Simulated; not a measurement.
**What CuCl (model cell, started as CsCl type) distorts into**

Wanted: the energy along a soft mode of CuCl (model cell, started as CsCl type) and the structure at the end.

Program: an electronic-structure code. Level of theory: DFT PBEsol, scalar-relativistic, plane waves, PAW; PAW set soft_1. Results are calculated unless marked as measured.

Most raw output is cut from this account.

The structure was built from a prototype and need not be the compound's stable phase.

## Step 1: Starting point

It takes space group Pm-3m (No. 221, cubic). The conventional cell has a = 3.115 Å, b = 3.115 Å, c = 3.115 Å, α = 90.00°, β = 90.00°, γ = 90.00°. Cu has 8 Cl at 2.70 Å nearest. Cl has 8 Cu at 2.70 Å nearest. Farther neighbours and most contacts between anions are not listed.

Coordinates:

```cif
data_structure
_symmetry_space_group_name_H-M 'Pm-3m'
_symmetry_Int_Tables_number 221
_cell_length_a 3.1145
_cell_length_b 3.1145
_cell_length_c 3.1145
_cell_angle_alpha 90.000
_cell_angle_beta 90.000
_cell_angle_gamma 90.000
_cell_volume 30.21
loop_
_atom_site_label
_atom_site_type_symbol
_atom_site_symmetry_multiplicity
_atom_site_Wyckoff_symbol
_atom_site_fract_x
_atom_site_fract_y
_atom_site_fract_z
_atom_site_occupancy
Cu1 Cu 1 a 0.00000 0.00000 0.00000 1
Cl1 Cl 1 b 0.50000 0.50000 0.50000 1
```

## Step 2: Response at finite wavevector

The cell comes from relaxations at this level that are not shown. Stability and thermal properties need the whole zone. Linear response on a 4×4×4 q mesh gives force constants as far as a supercell of that size would.

input.yaml reads:

```yaml
crystal:
  lattice:
    - [3.1145249503, 0.0, 0.0]
    - [0.0, 3.1145249503, 0.0]
    - [0.0, 0.0, 3.1145249503]
  atoms:
    - { symbol: Cu, position: [0.0, 0.0, 0.0] }
    - { symbol: Cl, position: [0.5, 0.5, 0.5] }
kpoints:
  mp_grid: { grid: [16, 16, 16] }
hamiltonian:
  xc: pbesol
  pseudopotentials: { kind: paw, paw: { folder: soft_1 }, xc_functional: pbe }
scf:
  occupations: { method: methfessel_paxton, width: 0.2 }
output:
  eigenvalues: true
phonons:
  method: dfpt
  qmesh: [4, 4, 4]
  temperatures: { t_max: 1000, t_step: 50 }
  qpath:
    path:
      - [[0.0, 0.0, 0.0], [0.0, 0.5, 0.0], [0.5, 0.5, 0.0], [0.0, 0.0, 0.0], [0.5, 0.5, 0.5], [0.0, 0.5, 0.0]]
      - [[0.5, 0.5, 0.5], [0.5, 0.5, 0.0]]
    npoints: 10
```

Run with:

```
> dft run input.yaml --threads 4 --pin off --max-ram 10240MiB --backend cpu --events-out ev --progress --plain --runs-dir out
```

Wall time 7.9 min (4 threads of Arm Neoverse V1, shared host); peak memory 2.8 GiB.

This step gave:

```
volume per atom                                         : 15.11 Å³
gap on the k-mesh                                       : 0 eV
sum-rule residual before enforcement                    : 2.31e-5 eV/Å²
lowest frequency on the path                            : -209.3 cm⁻¹
point group                                             : m-3m
highest frequency on the path or at a solved wavevector : 269.6 cm⁻¹
highest optical mode at the zone centre (no LO-TO term) : -82.45 cm⁻¹
lowest optical zone-centre mode                         : -82.45 cm⁻¹
lowest mode on the q mesh (acoustic modes at Γ apart)   : -209.3 cm⁻¹
```

Frequencies (cm⁻¹) solved at each irreducible wavevector; negative means imaginary. Frequencies by wavevector, by row:

| q in reciprocal lattice units | star | mode 1 | mode 2 | mode 3 | mode 4 | mode 5 | mode 6 |
| --- | --- | --- | --- | --- | --- | --- | --- |
| 0 0 0 | 1 | -82.5 | -82.5 | -82.5 | 0 | 0 | 0 |
| 0 0 0.25 | 6 | -124.5 | -124.5 | -42.8 | -42.8 | 67.4 | 201.9 |
| 0 0 -0.5 | 3 | -167.8 | -167.8 | -43.8 | -43.8 | 74.8 | 269.6 |
| 0 0.25 0.25 | 12 | -156.7 | -55.2 | -52 | 45 | 172.3 | 187.7 |
| 0 0.25 -0.5 | 12 | -188.5 | -59.6 | -51.5 | 13.7 | 148.2 | 257.2 |
| 0 -0.5 -0.5 | 3 | -209.3 | -69.9 | -59.6 | -59.6 | 240.7 | 240.7 |
| 0.25 0.25 0.25 | 8 | -51.2 | -51.2 | -25 | 140.7 | 140.7 | 172.1 |
| 0.25 0.25 -0.5 | 12 | -62.8 | -46.3 | -42 | 88.3 | 125.2 | 242.5 |
| 0.25 -0.5 -0.5 | 6 | -60.1 | -56.9 | -56.9 | -10.4 | 220.4 | 220.4 |
| -0.5 -0.5 -0.5 | 1 | -52.6 | -52.6 | -52.6 | 190.4 | 190.4 | 190.4 |

Interpolated from a 4×4×4 q mesh. Phonon branches along the path, in cm⁻¹:

| point | branch 1 | branch 2 | branch 3 | branch 4 | branch 5 | branch 6 |
| --- | --- | --- | --- | --- | --- | --- |
| Γ | -82 | -82 | -82 | 0 | 0 | 0 |
| halfway | -124 | -124 | -43 | -43 | 67 | 202 |
| X | -168 | -168 | -44 | -44 | 75 | 270 |
| halfway | -188 | -60 | -52 | 14 | 148 | 257 |
| M | -209 | -70 | -60 | -60 | 241 | 241 |
| halfway | -157 | -55 | -52 | 45 | 172 | 188 |
| Γ | -82 | -82 | -82 | 0 | 0 | 0 |
| halfway | -51 | -51 | -25 | 141 | 141 | 172 |
| R | -53 | -53 | -53 | 190 | 190 | 190 |
| halfway | -63 | -46 | -42 | 88 | 125 | 242 |
| X | -168 | -168 | -44 | -44 | 75 | 270 |
| jump to R | -53 | -53 | -53 | 190 | 190 | 190 |
| halfway | -60 | -57 | -57 | -10 | 220 | 220 |
| M | -209 | -70 | -60 | -60 | 241 | 241 |

Symmetry leaves 10 wavevectors to solve. The lowest mode among them, the acoustic zeros apart, lies at q = (0, -0.5, -0.5) and is imaginary, 209.3i cm⁻¹, so the energy falls along it.

## Step 3: The mode frozen in, largest atomic shift 0 Å

The mode followed lies at q = (0, -0.5, -0.5) with frequency 209.3i cm⁻¹, the softest among the wavevectors solved. At small amplitude the distorted cell has space group no. 129 by a symmetry search on the positions. The undistorted cell that holds it gives the zero of energy on the same k mesh.

System of this step: CuCl (model cell, started as CsCl type). Symmetry: Pm-3m, No. 221, cubic system. The conventional cell has a = 3.115 Å, b = 3.115 Å, c = 3.115 Å, α = 90.00°, β = 90.00°, γ = 90.00°. Cu has 8 Cl at 2.70 Å nearest. Cl has 8 Cu at 2.70 Å nearest. Farther neighbours and most contacts between anions are not listed.

input.yaml, the sections that differ from step 2:

```yaml
crystal:
  lattice:
    - [-3.1145249503, 0.0, 0.0]
    - [0.0, -3.1145249503, -3.1145249503]
    - [0.0, -3.1145249503, 3.1145249503]
  atoms:
    - { symbol: Cu, position: [1.0, 0.0, 0.0] }
    - { symbol: Cu, position: [1.0, 0.5, 0.5] }
    - { symbol: Cl, position: [0.5, 0.0, 0.5] }
    - { symbol: Cl, position: [0.5, 0.5, 0.0] }
kpoints:
  mp_grid: { grid: [14, 10, 10] }
output:
  forces: true
  stress: true
  eigenvalues: true
# hamiltonian, scf: as in step 2
# phonons: removed
```

It took 5.1 s on 4 threads; peak memory 0.52 GiB; 19 s of CPU time.

Numbers from this step:

* pressure: 0.002024 GPa
* energy from the undistorted cell: 0 meV/atom

The run ends at a pressure of 0.00 GPa.

## Step 4: The mode frozen in, largest atomic shift 0.6 Å

The atoms are moved along the unstable eigenvector, the largest shift by 0.6 Å, with the cell fixed.

input.yaml, as its differences from that of step 3:

```diff
@@ -8,4 +8,4 @@
     - { symbol: Cu, position: [1.0, 0.5, 0.5] }
-    - { symbol: Cl, position: [0.5, 0.0, 0.5] }
-    - { symbol: Cl, position: [0.5, 0.5, 0.0] }
+    - { symbol: Cl, position: [0.3073542484, 0.0, 0.5] }
+    - { symbol: Cl, position: [0.6926457516, 0.5, 0.0] }
 kpoints:
```

The job ended after 5.2 s (4 threads; peak memory 0.53 GiB; 20 s of CPU time).

This step gave:

```
pressure                         : 2.667 GPa
gap on the k-mesh                : 0.7206 eV
energy from the undistorted cell : -209.2 meV/atom
```

The energy, extrapolated to zero smearing, is -209.17 meV/atom against the undistorted cell.

The run ends at a pressure of 2.67 GPa, with forces up to 0.33 eV/Å.

## Step 5: Energy along the mode, all amplitudes (two of the runs are shown above)

An imaginary frequency means negative curvature, so the energy should fall and then rise again as anharmonic terms take over.

Numbers from this step:

```yaml
depth_at_the_lowest_point_sampled: 209.2 meV/atom
largest_atomic_shift_at_that_point: 0.6 Å
```

Energy from the parent against largest atomic shift:

| largest atomic shift (Å) | energy from the parent (meV/atom) |
| --- | --- |
| 0.000 | 0 |
| 0.040 | -2.27 |
| 0.080 | -8.94 |
| 0.140 | -26.2 |
| 0.220 | -59.2 |
| 0.320 | -108 |
| 0.450 | -166 |
| 0.600 | -209 |

Displacement at unit largest shift by atom:

| atom | x (Å) | y (Å) | z (Å) | size |
| --- | --- | --- | --- | --- |
| Cu1 | 0.00 | 0.00 | 0.00 | 0.00 |
| Cu2 | 0.00 | 0.00 | 0.00 | 0.00 |
| Cl3 | 1.00 | 0.00 | 0.00 | 1.00 |
| Cl4 | -1.00 | 0.00 | 0.00 | 1.00 |

The lowest of the steps tried is the last one, at 0.6 Å, 209 meV/atom below the parent; the bottom of the well need not coincide with a step.

## Step 6: Relaxation from the frozen mode

Starting from the lowest point found, all atoms and the cell are let go, so that strain and other modes of the same symmetry can join in.

input.yaml, as its differences from that of step 4:

```diff
@@ -21 +21,6 @@
   eigenvalues: true
+relax:
+  adjacent_minimum: "off"
+  f_tol: 0.002
+  max_steps: 120
+  cell: { stress_tol: 0.03 }
```

Run time: 3 min. Hardware: 4 threads; peak memory 0.6 GiB; 12 min of CPU time.

Relaxation path (22 of 33):

| step | energy less that of the first step (eV) | largest force component (eV/Å) | pressure (GPa) | volume (Å³) |
| --- | --- | --- | --- | --- |
| 1 | 0.0000 | 0.3347 | 2.67 | 60.42 |
| 3 | -0.2332 | 0.0595 | 0.05 | 65.50 |
| 4 | -0.2848 | 0.0091 | -0.48 | 67.04 |
| 6 | -0.3079 | 0.3725 | -2.65 | 66.47 |
| 7 | -0.3373 | 0.0091 | 0.19 | 65.50 |
| 9 | -0.3375 | 0.0001 | 0.00 | 65.70 |
| 10* | -0.3839 | 0.0056 | 1.12 | 65.70 |
| 12 | -0.4831 | 0.0263 | 0.91 | 67.19 |
| 13 | -0.5279 | 0.0514 | 0.44 | 67.80 |
| 15 | -0.5833 | 0.0036 | -0.10 | 69.11 |
| 16 | -0.5848 | 0.0027 | 0.19 | 68.47 |
| 18* | -0.6177 | 0.0043 | 0.79 | 68.79 |
| 19 | -0.6450 | 0.0012 | 0.65 | 69.61 |
| 21 | -0.6876 | 0.0012 | 0.38 | 71.57 |
| 22 | -0.6987 | 0.0015 | 0.18 | 72.77 |
| 24 | -0.7008 | 0.0069 | 0.04 | 73.65 |
| 25 | -0.7008 | 0.0086 | -0.03 | 73.63 |
| 27* | -0.7086 | 0.0024 | 0.18 | 73.67 |
| 28 | -0.7114 | 0.0021 | 0.15 | 74.30 |
| 30 | -0.7154 | 0.0022 | 0.09 | 76.90 |
| 31 | -0.7153 | 0.0023 | 0.02 | 77.70 |
| 33* | -0.7170 | 0.0008 | -0.01 | 77.86 |

Relaxation steps marked * repeat the geometry before them on a plane-wave basis chosen anew for their cell, so energy and pressure can jump there. Other such steps can lie between the rows shown. Relaxation steps 6, 25 were tried and not accepted.

Forces are held to the 16 operations that the run works with; a distortion that breaks them can't arise in this run.

| cell as run | before | after | change |
| --- | --- | --- | --- |
| a (Å) | 3.115 | 5.733 | +84.1 % |
| b (Å) | 4.405 | 3.685 | -16.3 % |
| c (Å) | 4.405 | 3.685 | -16.3 % |
| volume (Å³/atom) | 15.11 | 19.47 | +28.9 % |

The atoms that moved most (Å, as changes of fractional coordinates times the final cell):

| atom | dx | dy | dz | length |
| --- | --- | --- | --- | --- |
| Cl3 | 0.289 | 0.000 | 0.000 | 0.289 |
| Cl4 | -0.289 | 0.000 | 0.000 | 0.289 |

The relaxed structure:

```xyz
4
Lattice="-5.7333 0.0000 0.0000 0.0000 -2.6058 -2.6058 0.0000 -2.6058 2.6058" Properties=species:S:1:pos:R:3 pbc="T T T"
Cu   -5.7333    0.0000    0.0000
Cu   -5.7333   -2.6058    0.0000
Cl   -1.4730   -1.3029    1.3029
Cl   -4.2603   -1.3029   -1.3029
```

This step gave:

- pressure: -0.01111 GPa
- volume per atom: 19.47 Å³
- gap on the k-mesh: 1.058 eV

The distorted start has space group P4/nmm; the relaxation ends in P4/nmm.

## Step 7: The new phase in its own primitive cell

The relaxed structure is symmetrised, reduced to its primitive cell and relaxed tightly, as its phonons need.

input.yaml, the sections that differ from step 6:

```yaml
crystal:
  lattice:
    - [3.6851657542, 0.0, 0.0]
    - [0.0, 3.6851657542, 0.0]
    - [0.0, 0.0, 5.733305192]
  atoms:
    - { symbol: Cu, position: [0.0, 0.0, 0.0] }
    - { symbol: Cu, position: [0.5, 0.5, 0.0] }
    - { symbol: Cl, position: [0.0, 0.5, 0.2569282533] }
    - { symbol: Cl, position: [0.5, 0.0, 0.7430717467] }
kpoints:
  mp_grid: { grid: [6, 6, 4] }
scf:
  occupations: { method: fixed }
relax:
  adjacent_minimum: "off"
  f_tol: 0.001
  max_steps: 60
  cell: { stress_tol: 0.01 }
# hamiltonian, output: as in step 6
```

The job ended after 5.5 s (4 threads; peak memory 0.41 GiB; 20 s of CPU time).

The steps of the relaxation:

| step | energy less that of the first step (eV) | largest force component (eV/Å) | pressure (GPa) | volume (Å³) |
| --- | --- | --- | --- | --- |
| 1 | 0.0000 | 0.0007 | -0.01 | 77.86 |
| 2 | 0.0000 | 0.0006 | -0.01 | 77.84 |
| 3 | -0.0001 | 0.0001 | 0.01 | 77.69 |
| 4* | 0.0000 | 0.0000 | 0.01 | 77.69 |

Relaxation steps marked * repeat the geometry before them on a plane-wave basis chosen anew for their cell, so energy and pressure can jump there.

The run keeps the 16 symmetry operations that it works with, so distortions that break them were not tested.

| conventional cell, symmetrised | before | after | change |
| --- | --- | --- | --- |
| a (Å) | 3.685 | 3.685 | +0.0 % |
| b (Å) | 3.685 | 3.685 | +0.0 % |
| c (Å) | 5.733 | 5.721 | -0.2 % |
| volume (Å³/atom) | 19.47 | 19.42 | -0.2 % |

The relaxed structure:

```cif
data_structure
_symmetry_space_group_name_H-M 'P 1'
_symmetry_Int_Tables_number 1
_cell_length_a 3.6852
_cell_length_b 3.6852
_cell_length_c 5.7207
_cell_angle_alpha 90.000
_cell_angle_beta 90.000
_cell_angle_gamma 90.000
_cell_volume 77.69
loop_
_atom_site_label
_atom_site_type_symbol
_atom_site_fract_x
_atom_site_fract_y
_atom_site_fract_z
_atom_site_occupancy
Cu1 Cu 0.00000 0.00000 0.00000 1
Cu2 Cu 0.50000 0.50000 0.00000 1
Cl3 Cl 0.00000 0.50000 0.25744 1
Cl4 Cl 0.50000 0.00000 0.74256 1
```

This step gave:

| Quantity | Value |
| --- | --- |
| pressure | 0.006233 GPa |
| gap on the k-mesh | 1.054 eV |
| volume per atom | 19.42 Å³ |
| direct gap on mesh | 1.054 eV |

The largest force component left is 0.047 meV/Å and the pressure is 0.006 GPa, within the tolerances set. The cell now holds 19.42 Å³/atom.

## Step 8: Modes of the new phase, k-mesh 6×6×4, occupations fixed

A relaxed structure may still be a saddle point, so its zone-centre modes are computed. The response to a homogeneous field gives the Born charges and the dielectric tensor, and its change with displacement the Raman tensors.

input.yaml, the sections that differ from step 7:

```yaml
crystal:
  lattice:
    - [3.6852342647, 0.0, 0.0]
    - [0.0, 3.6852342647, 0.0]
    - [0.0, 0.0, 5.7207471763]
  atoms:
    - { symbol: Cu, position: [0.0, 0.0, 0.0] }
    - { symbol: Cu, position: [0.5, 0.5, 0.0] }
    - { symbol: Cl, position: [0.0, 0.5, 0.2574386511] }
    - { symbol: Cl, position: [0.5, 0.0, 0.7425613489] }
output:
  eigenvalues: true
phonons:
  method: dfpt
  dielectric: true
  rigid_motions: translations
  raman: true
# kpoints, hamiltonian, scf: as in step 7
# relax: removed
```

Elapsed: 4.9 min, on 4 threads; peak memory 1.6 GiB; 19 min of CPU time.

Numbers from this step:

```yaml
sum_rule_residual_before_enforcement: 4.99e-5 eV/Å²
miss_of_the_charge_sum_rule: 0.001096 e
estimated_error_of_the_dielectric_tensor: 0.01189
estimated_error_of_the_born_charges: 0.01984 e
point_group: 4/mmm
highest_optical_mode_at_the_zone_centre_no_lo_to_term: 241.4 cm⁻¹
lowest_optical_zone_centre_mode: 31.57 cm⁻¹
mean_high_frequency_dielectric_constant: 4.296
largest_born_charge_third_of_the_trace: 0.9183 e
mean_static_dielectric_constant: 44.92
top_of_the_zone_centre_spectrum_with_the_field: 241.4 cm⁻¹
```

Patterns of degenerate modes are one choice out of their space. The modes at Γ (shares of kinetic energy by element, %):

| mode | frequency (cm⁻¹) | symmetry | Cu % | Cl % |
| --- | --- | --- | --- | --- |
| 1 | 0.0 | acoustic | 64 | 36 |
| 2 | 0.0 | acoustic | 64 | 36 |
| 3 | 0.0 | acoustic | 64 | 36 |
| 4 | 31.6 | Eu | 36 | 64 |
| 5 | 31.6 | Eu | 36 | 64 |
| 6 | 68.6 | B1g | 100 | 0 |
| 7 | 89.0 | Eg | 64 | 36 |
| 8 | 89.0 | Eg | 64 | 36 |
| 9 | 190.6 | Eg | 36 | 64 |
| 10 | 190.6 | Eg | 36 | 64 |
| 11 | 198.8 | A2u | 36 | 64 |
| 12 | 241.4 | A1g | 0 | 100 |

Displacements in mode 4 (31.6 cm⁻¹), the largest set to 1:
```
Cu1 -0.29 -0.56  0.00
Cu2 -0.29 -0.56  0.00
Cl3  0.52  1.00  0.00
Cl4  0.52  1.00  0.00
```

Displacements in mode 12 (241.4 cm⁻¹), the largest set to 1:
```
Cu1  0.00  0.00  0.00
Cu2  0.00  0.00  0.00
Cl3  0.00  0.00  1.00
Cl4  0.00  0.00 -1.00
```

Optical modes at the zone centre, without and with the macroscopic field of the longitudinal modes; each column is sorted by frequency, so a row need not hold one and the same mode. Modes with and without the field, by row:

| rank among optical modes | no field (cm⁻¹) | q along (1, 0, 0) (cm⁻¹) | q along (0, 0, 1) (cm⁻¹) |
| --- | --- | --- | --- |
| 1 | 31.6 | 31.6 | 31.6 |
| 2 | 31.6 | 68.6 | 31.6 |
| 3 | 68.6 | 89 | 68.6 |
| 4 | 89 | 89 | 89 |
| 5 | 89 | 118.3 | 89 |
| 6 | 190.6 | 190.6 | 190.6 |
| 7 | 190.6 | 190.6 | 190.6 |
| 8 | 198.8 | 198.8 | 215.7 |
| 9 | 241.4 | 241.4 | 241.4 |

Born charge (rows field, columns displacement) (e), principal values of the symmetric part by kind of site:

| atom | atoms with these values | low | middle | high | mean |
| --- | --- | --- | --- | --- | --- |
| Cu1 | 2 | 0.67 | 1.04 | 1.04 | 0.92 |
| Cl3 | 2 | -1.04 | -1.04 | -0.67 | -0.92 |

In full for Cu1:

```
1.04 0.00 0.00
0.00 1.04 0.00
0.00 0.00 0.67
```

High-frequency dielectric tensor:

```
4.65 0.00 0.00
0.00 4.65 0.00
0.00 0.00 3.59
```

Static dielectric tensor (ions relaxed, fixed cell):

```
65.27  0.00  0.00
 0.00 65.27  0.00
 0.00  0.00  4.22
```

Transverse modes. Infrared lines, with heights relative to the strongest:

| position (cm⁻¹) | label | relative intensity |
| --- | --- | --- |
| 32 | Eu | 100 |
| 69 | B1g | 0.0 |
| 89 | Eg | 0.0 |
| 191 | Eg | 0.0 |
| 199 | A2u | 21 |
| 241 | A1g | 0.0 |

Activity x (w_L - w)^4 (n + 1)/w, 532 nm, 300 K; the tensors are static ones, while 532 nm light lies above the computed direct gap, where resonance would change the heights; modes without the macroscopic field alone. Raman lines, with heights relative to the strongest:

| position (cm⁻¹) | label | relative intensity |
| --- | --- | --- |
| 32 | Eu | 0.0 |
| 69 | B1g | 38 |
| 89 | Eg | 50 |
| 191 | Eg | 10 |
| 199 | A2u | 0.0 |
| 241 | A1g | 100 |

Before it was imposed, the acoustic sum rule was missed by 5.0e-5 eV/Å² and the charge sum rule by 0.0011 e. Small misses are needed for a sound result but don't prove that mesh and cutoff are converged. The lowest optical mode is real, 31.6 cm⁻¹.

The log warns of the k mesh: “the force constants stand on the 6×6×4 k-mesh, whose period is 12.93 times the interband length at k = (0.0000, 0.0000, 0.0000), direct gap 1.054 eV, under 14: take them and everything formed from them as unconverged”.

## Step 9: Results

```json
{"unstable mode of the parent": "q = (0, -0.5, -0.5), 209i cm⁻¹", "depth at the lowest point sampled": "209 meV/atom", "largest atomic shift at that point": "0.6 Å", "space group reached (within 0.01 Å)": "P4/nmm", "energy gained over the parent (first relaxation, on the mesh of the frozen mode)": "388 meV/atom", "volume per atom, phase reached": "19.4 Å³", "gap on the k-mesh, phase reached": "1.05 eV", "lowest optical zone-centre mode, phase reached": "31.6 cm⁻¹", "highest optical mode at the zone centre (no LO-TO term), phase reached": "241 cm⁻¹"}
```

In words: Along this mode the structure falls into P4/nmm, 388 meV/atom below the parent. At the parent's cell the well is 209.2 meV/atom deep on the steps tried, with its lowest point at a shift of 0.6 Å. That is the last step tried, so the steps alone don't bracket the bottom of the well. Relaxing atoms and cell changes the gain by +179.24 meV/atom against the lowest step (energies at zero smearing). The new phase has no imaginary mode at the zone centre of its cell; other wavevectors were not checked. Of the 2 patterns followed to their end from this parent, this one reaches the lowest energy. Each path keeps the symmetry of its pattern, so a lower phase may lie along a pattern not tried. With the field response the log warns that the k mesh is coarse for the force constants too, so the frequencies may not be converged. With no gap, or one that is small against the smearing, the frequencies hang on the k mesh and the smearing, most of all near Kohn anomalies. A semilocal functional can close a gap that the real compound would have, so the metallic treatment may be an artefact of the level. The PAW files were made for PBE and serve the other functionals too. A phonon run warned that its eigensolver left some bands unconverged in a pass. The starting cell was built on a prototype and not taken from a measurement, so the phase need not exist.

[Logs are printed without paths, hosts, clocks, repeated set-up lines and the standing remarks that a program may print on its own settings, such as how far it seeks lower states.]

[Hosts, paths, dates, database ids (printed as entryN), source tags and the programs' standing remarks are cut or masked in the printed files.]
